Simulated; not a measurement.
# Ru-Cu-Ru stack of (111) layers: phonons along a line and the smearing

Aim: see how the phonons of Ru-Cu-Ru stack of (111) layers along the first symmetry line respond to the electronic smearing. The first relaxation steps of the session are not shown, so no cell shown is the starting entry, unless a step says so.

Main program and level: unnamed code; DFT PBEsol, scalar-relativistic, plane waves, PAW.

Most raw output is cut from this account.

## Step 1: The cell after earlier relaxation steps

The cell holds 3 atoms: 2 Ru and 1 Cu. Cell: a = 2.559 Å, b = 2.559 Å, c = 32.137 Å, α = 90.0°, β = 90.0°, γ = 120.0°. Vacuum lies along c.

## Step 2: Relaxing tightly for phonons

Phonons are second derivatives about the minimum, so the remaining forces must be small: the thresholds are tightened. Earlier relaxation steps are not shown.

File input.yaml:

```yaml
crystal:
  lattice:
    - [2.5590802573, 0.0, 0.0]
    - [-1.2795401286, 2.2162285131, 0.0]
    - [0.0, 0.0, 32.1369381666]
  atoms:
    - { symbol: Ru, position: [0.0, 0.0, 0.1695743421] }
    - { symbol: Cu, position: [0.3333333333, 0.6666666667, 0.2359974357] }
    - { symbol: Ru, position: [0.6666666667, 0.3333333333, 0.3024205294] }
  periodic: [true, true, false]
kpoints:
  mp_grid: { grid: [12, 12, 1] }
hamiltonian:
  xc: pbesol
scf:
  occupations: { method: methfessel_paxton, width: 0.2 }
output:
  forces: true
  stress: true
  eigenvalues: true
  write_density: true
  write_potential: true
  elf: true
  volumetric_format: npy
relax:
  adjacent_minimum: "off"
  f_tol: 0.001
  max_steps: 60
  cell: { stress_2d_tol: 0.002 }
```

Run with:

```console
$ dft run input.yaml --threads 4 --pin off --max-ram 8192MiB --backend cpu --events-out ev --progress --plain --runs-dir out
```

Run time: 13 s. Hardware: 4 threads of Arm Neoverse V2, shared host; peak memory 0.55 GiB.

The steps of the relaxation:

```tsv
step	energy less that of the first step (eV)	largest force component (eV/Å)	volume (Å³)
1	0.0000	0.0336	182.26
2	-0.0003	0.0103	182.54
3	-0.0003	0.0012	182.60
4	-0.0003	0.0002	182.62
5	-0.0003	0.0000	182.62
6	-0.0003	0.0000	182.62
```

The log counts 1 steps on a newly chosen plane-wave basis, not all of them marked here; energy and pressure can jump at such steps.

```tsv
cell as run	before	after	change
a (Å)	2.559	2.562	+0.1 %
b (Å)	2.559	2.562	+0.1 %
```

The relaxed structure:

```cif
data_structure
_symmetry_space_group_name_H-M 'P 1'
_symmetry_Int_Tables_number 1
_cell_length_a 2.5615
_cell_length_b 2.5615
_cell_length_c 32.1369
_cell_angle_alpha 90.000
_cell_angle_beta 90.000
_cell_angle_gamma 120.000
_cell_volume 182.62
loop_
_atom_site_label
_atom_site_type_symbol
_atom_site_fract_x
_atom_site_fract_y
_atom_site_fract_z
_atom_site_occupancy
Ru1 Ru 0.00000 0.00000 0.16978 1
Cu2 Cu 0.33333 0.66667 0.23600 1
Ru3 Ru 0.66667 0.33333 0.30221 1
```

This step gave:

```yaml
metallic_on_mesh: yes
gap_on_the_k_mesh: 0 eV
```

Electrostatic potential energy in the ca plane at fractional y = 0.333, with atoms of Ru within 0.2 Å of it. With pseudopotentials it is smooth inside the atoms' cores, unlike the true potential.

Ten even steps from '0' (-65 eV) to '9' (0 eV), each cell a mean:
```
99999999999998778999888984104799999999999999
99999999999999888999999961001699999999999999
99999999999999999999999860000589999999999999
99999999999999888999999971001699999999999999
99999999999998777898878985225899999999999999
99999999999997546888667898778999999999999999
99999999999987435888657898888999999999999999
99999999999997546898768988668999999999999999
```
Columns run along c (16.0 Å, from fractional 0.00 to 0.50 of the cell; values clipped at the 3rd and 97th percentile), rows up along a (2.6 Å). Atoms in or near the plane, at fractional coordinates: Ru at (0.30, 0.67).

ELF in the ca plane at fractional y = 0.333, with atoms of Ru within 0.2 Å of it. It is the smooth field of the valence electrons, not physical close to the nuclei.

Ten even steps from '0' (0.00) to '9' (0.67), each cell a mean:
```
00000000012343443333223436997322100000000000
00000000013454443333334458889521100000000000
00000000023555444333334459659621100000000000
00000000013444443333233448988421100000000000
00000000012333443332222335886322100000000000
00000000012234675332222333444433210000000000
00000000012224675332222344444443210000000000
00000000012234564332222333454332110000000000
```
Columns run along c (16.0 Å, from fractional 0.00 to 0.50 of the cell), rows up along a (2.6 Å). Atoms in or near the plane, at fractional coordinates: Ru at (0.30, 0.67).

Valence density in the ca plane at fractional y = 0.333, with atoms of Ru within 0.2 Å of it. It is the smooth field of the valence electrons, not physical close to the nuclei.

Ten steps, logarithmic in the rise over the least value, from '0' (0.00 × 1e0 e/Å³) to '9' (9.57 × 1e0 e/Å³), each cell a mean:
```
00000000000123444322333346886410000000000000
00000000000122333222222358998520000000000000
00000000000112333222222358998521000000000000
00000000000123333222232357997420000000000000
00000000000123454323343335776310000000000000
00000000000124665333554333443210000000000000
00000000000124675434564323343210000000000000
00000000000124565333453334554210000000000000
```
Columns run along c (16.0 Å, from fractional 0.00 to 0.50 of the cell), rows up along a (2.6 Å). Atoms in or near the plane, at fractional coordinates: Ru at (0.30, 0.67).

## Step 3: Wavevectors along a line: Fermi–Dirac smearing of 0.1 eV

The smearing blurs the Fermi surface that screens the phonons; a Fermi–Dirac width is an electronic temperature.

File input.yaml:

```yaml
crystal:
  lattice:
    - [2.5615391336, 0.0, 0.0]
    - [-1.2807695668, 2.2183579625, 0.0]
    - [0.0, 0.0, 32.1369381666]
  atoms:
    - { symbol: Ru, position: [0.0, 0.0, 0.1697836928] }
    - { symbol: Cu, position: [0.3333333333, 0.6666666667, 0.2359974357] }
    - { symbol: Ru, position: [0.6666666667, 0.3333333333, 0.3022111787] }
  periodic: [true, true, false]
kpoints:
  mp_grid: { grid: [18, 18, 1] }
hamiltonian:
  xc: pbesol
scf:
  occupations: { method: fermi_dirac, width: 0.1 }
output:
  eigenvalues: true
phonons:
  method: dfpt
  qpoints:
    - [0, 0, 0]
    - [0.166666667, 0.0, 0.0]
    - [0.333333333, 0.0, 0.0]
    - [0.5, 0.0, 0.0]
```

Wall time 12 min (4 threads); peak memory 3.6 GiB; 47 min of CPU time.

Each wavevector solved by linear response. The frequency by |q| along the line; 7 of 9 lines:

```tsv
|q| along the line (Å⁻¹)	mode 1 (cm⁻¹)	mode 2 (cm⁻¹)	mode 3 (cm⁻¹)	mode 4 (cm⁻¹)	mode 5 (cm⁻¹)	mode 6 (cm⁻¹)	mode 7 (cm⁻¹)
0.000	0	0	0	52.2	52.2	131	131
0.472	45.0	67.0	83.2	109	143	155	160
0.944	83	105	110	111	161	201	223
1.416	80.5	113	114	120	169	189	227
```

## Step 4: Phonons along a line: Fermi–Dirac smearing of 0.25 eV

Each wavevector is solved by itself, so no interpolation smooths a dip of the branch.

Changes to input.yaml since step 3:

```diff
@@ -15,3 +15,3 @@
 scf:
-  occupations: { method: fermi_dirac, width: 0.1 }
+  occupations: { method: fermi_dirac, width: 0.25 }
 output:
```

Wider smearing eases the sum over k-points of a metal but moves the result away from its zero-temperature value.

Wall time 12 min (4 threads); peak memory 3.9 GiB; 47 min of CPU time.

Each wavevector solved by linear response. Table of frequency by |q| along the line; 7 of 9 lines:

```tsv
|q| along the line (Å⁻¹)	mode 1 (cm⁻¹)	mode 2 (cm⁻¹)	mode 3 (cm⁻¹)	mode 4 (cm⁻¹)	mode 5 (cm⁻¹)	mode 6 (cm⁻¹)	mode 7 (cm⁻¹)
0.000	0	0	0	54.8	54.8	125	125
0.472	44.0	69.3	90.9	108	139	155	161
0.944	80.0	107	108	117	158	201	224
1.416	85.4	108	113	117	166	194	232
```

Against step 3 (now smearing width 0.25 eV), the free energy moves by -121.6 meV an atom.

## Step 5: The lowest branch at each setting

Table of lowest frequency by |q| along the line:

```tsv
|q| along the line (Å⁻¹)	fermi dirac 0.1 eV, k 18x18x1 (cm⁻¹)	fermi dirac 0.25 eV, k 18x18x1 (cm⁻¹)
0.000	0	0
0.472	45.0	44.0
0.944	83	80.0
1.416	80.5	85.4
```

## Step 6: Summary of results

| Quantity | Value |
| --- | --- |
| phonon run of the rows without a label of their own | PBEsol, k 18×18×1 |
| lowest branch at the last solved point, Fermi–Dirac 0.1 eV | 80.5 cm⁻¹ at \|q\| = 1.42 Å⁻¹ |
| lowest branch at the last solved point, Fermi–Dirac 0.25 eV | 85.4 cm⁻¹ at \|q\| = 1.42 Å⁻¹ |

In words: No branch softens by more than 4 % of the top frequency as the smearing narrows, so no anomaly that hangs on the smearing shows at these points. The line holds 4 wavevectors, so a narrow dip between them would be missed. Between Fermi–Dirac 0.25 eV and Fermi–Dirac 0.1 eV the largest change, with modes counted by rank of frequency, is in mode 3 at |q| = 0.472 Å⁻¹, from 90.9 to 83.2 cm⁻¹. Where branches cross, a count by rank can hide a softening. At the narrowest width the k mesh may not resolve the Fermi surface, so part of the change can be mesh noise. The structure was built by hand as an ordered model, and its stability against other phases was not tested.

[Logs are printed without paths, hosts, clocks, repeated set-up lines and the standing remarks that a program may print on its own settings, such as how far it seeks lower states.]

[Hosts, paths, dates, database ids (printed as entryN), source tags and the programs' standing remarks are cut or masked in the printed files.]
